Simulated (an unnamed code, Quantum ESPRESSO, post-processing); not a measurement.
# Screening and band shifts of 2H-NbSSe, 1 layer, part 2 of 2

How does 2H-NbSSe, 1 layer respond to a gate-like field without added charge?

Quantum ESPRESSO 7.5; plane-wave DFT, PBE, GBRV ultrasoft pseudopotentials; geometry and cross-check by the unnamed code with PAW datasets.

So far. Step 13 (Band structure: field 0.4 V/Å): Upper empty bands that drop with the field can be states of the vacuum, held by the sawtooth; they depend on the cell's width. Step 14 (Valence density): The density integrates to 25.000 electrons, as the 25 of the input ask.

### 17. Polarisability from the dipole between 0 and 0.1 V/A

This step gave:

| Property | Result |
| --- | --- |
| change of slope in the vacuum | 0.10000 eV/Å |
| polarisability a cell | 4.284 Å³ |
| sheet polarisability 4πα/A | 5.335 Å |

Table of change of the potential energy, second field less first by z:

z (Å), change of the potential energy, second field less first (eV) and a bar from the least value:
```
      0.0     -0.370 #######
      0.5     -0.699 
      1.0     -0.649 #
      1.5     -0.599 ##
      2.0     -0.549 ###
      2.5     -0.499 ####
      3.0     -0.449 #####
      3.5     -0.399 #######
      4.0     -0.349 ########
      4.5     -0.299 #########
      5.0     -0.249 ##########
      5.5     -0.199 ###########
      6.0     -0.150 ############
      6.5     -0.103 #############
      7.0     -0.061 ##############
      7.5     -0.029 ###############
      8.0     -0.012 ###############
      8.5     -0.005 ###############
      9.0     -0.003 ###############
      9.5     -0.004 ###############
     10.0     -0.002 ###############
     10.5      0.002 ###############
     11.0      0.003 ###############
     11.5      0.004 ###############
     12.0      0.007 ###############
     12.5      0.016 ################
     13.0      0.038 ################
     13.5      0.075 #################
     14.0      0.120 ##################
     14.5      0.169 ###################
     15.0      0.218 ####################
     15.5      0.268 #####################
     16.0      0.318 ######################
     16.5      0.368 #######################
     17.0      0.418 #########################
     17.5      0.468 ##########################
     18.0      0.518 ###########################
     18.5      0.568 ############################
     19.0      0.618 #############################
     19.5      0.668 ##############################
     20.0      0.439 #########################
```

### 18. Dipole against field

The dipole along the normal, dipole moment by applied field:

| applied field (V/Å) | dipole along the normal, dipole moment (e·Å) |
| --- | --- |
| 0.000 | -0.0127 |
| 0.100 | 0.0171 |
| 0.200 | 0.0468 |
| 0.400 | 0.106 |

### 19. The same in the unnamed code: field 0.1 V/Å

As a check, the same structure is run in the unnamed code.

Level of this step: plane-wave DFT, PBE, unnamed-code PAW (unnamed code).

input.yaml reads:

```yaml
crystal:
  lattice:
    - [3.4134576348, 0.0, 0.0]
    - [-1.7067288174, 2.9561410265, 0.0]
    - [0.0, 0.0, 20.4627737684]
  atoms:
    - { symbol: Se, position: [0.3333333333, 0.6666666667, 0.4209873692] }
    - { symbol: Nb, position: [0.0, 0.0, 0.5056283444] }
    - { symbol: S, position: [0.3333333333, 0.6666666667, 0.5789327106] }
kpoints:
  mp_grid: { grid: [12, 12, 1] }
hamiltonian:
  xc: pbe
scf:
  occupations: { method: fermi_dirac, width: 0.054 }
  convergence: { dr2_threshold: 1.0e-09 }
efield:
  axis: 3
  dipole_correction: true
  ramp_position: 0.97
  ramp_width: 0.04
  amplitude: 0.1
output:
  write_potential: true
  write_density: true
  volumetric_format: npy
```

Command:

```sh
dft run input.yaml --threads 4 --pin off --max-ram 8192MiB --backend cpu --events-out ev --progress --plain --runs-dir out
```

Elapsed: 2.6 s, on 4 threads of Arm Neoverse V2, shared host; peak memory 0.48 GiB.

Read from the output:

- free energy: -10926.3192 eV
- energy at zero smearing: -10926.3047 eV
- smearing term TS: 0.02889 eV
- Fermi energy: -0.9772 eV
- dipole along the normal: 0.01700 e·Å

At 0.1 V/Å the unnamed code's dipole is 0.0170 e Å against 0.0171 from pw.x.

### 20. Cross-check with the unnamed code: field -0.1 V/Å

input.yaml is the input of step 19 with these lines changed:

```diff
@@ -21,3 +21,3 @@
   ramp_width: 0.04
-  amplitude: 0.1
+  amplitude: -0.1
 output:
```

It took 2.7 s on 4 threads; peak memory 0.48 GiB; 9.9 s of CPU time.

Read from the output:

```
free energy             : -10926.3217 eV
energy at zero smearing : -10926.3074 eV
smearing term TS        : 0.02876 eV
Fermi energy            : -1.000 eV
dipole along the normal : -0.04245 e·Å
```

### 21. Dipole against field, the unnamed code

Dipole along the normal, dipole moment against applied field:

| applied field (V/Å) | dipole along the normal, dipole moment (e·Å) |
| --- | --- |
| -0.1000 | -0.0424 |
| 0.0000 | -0.0128 |
| 0.1000 | 0.0170 |

### 22. Self-consistent run, with ecutwfc = 26, ecutrho = 130, smearing = mp and degauss = 0.01

How much does a setting matter? One run is repeated with a change.

Level of this step: plane-wave DFT, PBE, GBRV ultrasoft pseudopotentials (Quantum ESPRESSO 7.5).

f1.w0.in reads:

```
&control
  prefix = 'f1.w0'
  outdir = './out'
  pseudo_dir = './pseudo'
  calculation = 'scf'
  tprnfor = .true.
  tefield = .true.
  dipfield = .true.
/
&system
  ibrav = 0
  nat = 3
  ntyp = 3
  ecutwfc = 26
  ecutrho = 130
  occupations = 'smearing'
  smearing = 'mp'
  degauss = 0.01
  edir = 3
  emaxpos = 0.97
  eopreg = 0.04
  eamp = 0.00194469
/
&electrons
  conv_thr = 1e-09
  mixing_beta = 0.4
  electron_maxstep = 120
  mixing_mode = 'plain'
/
ATOMIC_SPECIES
  Se  78.9710  se_pbe_v1.uspp.F.UPF
  Nb  92.9064  nb_pbe_v1.uspp.F.UPF
  S   32.0600  s_pbe_v1.4.uspp.F.UPF
CELL_PARAMETERS angstrom
  3.41345763482498 0.00000000000000 0.00000000000000
  -1.70672881741249 2.95614102650038 -0.00000000000000
  0.00000000000000 0.00000000000000 20.46277376840000
ATOMIC_POSITIONS crystal
  Se  0.333333333333 0.666666666667 0.420987369232
  Nb  0.000000000000 -0.000000000000 0.505628344358
  S   0.333333333333 0.666666666667 0.578932710610
K_POINTS automatic
  12 12 1 0 0 0
```

Command:

```sh
OMP_NUM_THREADS=1 mpirun -n 4 pw.x -nk 4 -in f1.w0.in > f1.w0.out
```

The changed values were drawn from a wide range, not chosen for quality; the comparison shows what they did here together.

Beside the run it was changed from:

| quantity | this run | unchanged run | difference |
| --- | --- | --- | --- |
| dipole along the normal (e·Å) | 0.01707 | 0.01707 | 0 |
| free energy (eV) | -2528.474 | -2528.562 | 0.088 |
| SCF iterations | 12 | 8 |  |

The free energy moves by +29 meV an atom.

This run starts from superposed atoms, the unchanged one from a saved density, so their iteration counts don't compare.

The physical values in this table stay within 0.05 %.

### 23. SCF with pw.x, with degaus = 40

One more run, with a changed input.

f1.bad.in reads:

```
&control
  prefix = 'f1.bad'
  outdir = './out'
  pseudo_dir = './pseudo'
  calculation = 'scf'
  tprnfor = .true.
  tefield = .true.
  dipfield = .true.
/
&system
  ibrav = 0
  nat = 3
  ntyp = 3
  ecutwfc = 40
  ecutrho = 200
  occupations = 'smearing'
  smearing = 'fd'
  degauss = 0.004
  edir = 3
  emaxpos = 0.97
  eopreg = 0.04
  eamp = 0.00194469
  degaus = 40
/
&electrons
  conv_thr = 1e-09
  mixing_beta = 0.4
  electron_maxstep = 75
  mixing_mode = 'plain'
/
ATOMIC_SPECIES
  Se  78.9710  se_pbe_v1.uspp.F.UPF
  Nb  92.9064  nb_pbe_v1.uspp.F.UPF
  S   32.0600  s_pbe_v1.4.uspp.F.UPF
CELL_PARAMETERS angstrom
  3.41345763482498 0.00000000000000 0.00000000000000
  -1.70672881741249 2.95614102650038 -0.00000000000000
  0.00000000000000 0.00000000000000 20.46277376840000
ATOMIC_POSITIONS crystal
  Se  0.333333333333 0.666666666667 0.420987369232
  Nb  0.000000000000 -0.000000000000 0.505628344358
  S   0.333333333333 0.666666666667 0.578932710610
K_POINTS automatic
  12 12 1 0 0 0
```

Command:

```sh
OMP_NUM_THREADS=1 mpirun -n 4 pw.x -nk 4 -in f1.bad.in > f1.bad.out
```

The program refused the input before any cycle.

The program's message: “Error in routine  read_namelists (1): bad line in namelist &system: "  degaus = 40" (error could be in the previous line)”

A key was misspelt on purpose.

The message: “read_namelists (1): bad line in namelist &system: " degaus = 40" (error could be in the previous line)”. The namelist reader stops at a key that the namelist doesn't hold; the line has to be put right or, where the proper key already stands in the input, deleted.

### 24. The arithmetic

α = Δp/E = (0.01707 − (-0.01268)) e Å / 0.1 V/Å = 0.2975 e Å²/V; times e/(4πε₀) = 14.40 V Å this is 4.284 Å³. With A = 10.091 Å², 4πα/A = 5.335 Å.

### 25. Results

- polarisability along the normal, a cell: 4.28 Å³
- sheet polarisability 4πα/A: 5.34 Å
- dipole without a field: -0.0127 e·Å

What this shows: The sheet answers a field with a polarisability of 4.28 Å³ a cell, or 4πα/A = 5.34 Å (PBE, GBRV ultrasoft). In pw.x the dipole follows the field linearly over the range tried. A perfect conductor 5.34 Å thick would screen alike; the outer atoms lie 3.23 Å apart. At 0.1 V/Å the sheet takes 0.534 eV off the potential drop. Quantum ESPRESSO and the unnamed code give 4.284 and 4.280 Å³ for the polarisability (pw.x from 0 and 0.1 V/Å, the unnamed code from ±0.1 V/Å), which agree. The ions stay at their zero-field places, so this is the electrons' response alone. Without a field the sheet has no gap. Spin-orbit coupling is left out; depending on the atoms that carry the levels of interest, it can split and shift them by tens to hundreds of meV. The runs have no spin polarisation although the electron count is odd.

[Logs are printed without paths, hosts, clocks, repeated set-up lines and the standing remarks that a program may print on its own settings, such as how far it seeks lower states.]

[Hosts, paths, dates, database ids (printed as entryN), source tags and the programs' standing remarks are cut or masked in the printed files.]

[Maps of the electrostatic potential energy from the unnamed code leave out the sawtooth potential of an applied field or a dipole correction, so their vacuum need not be flat; planar profiles and work functions include it.]
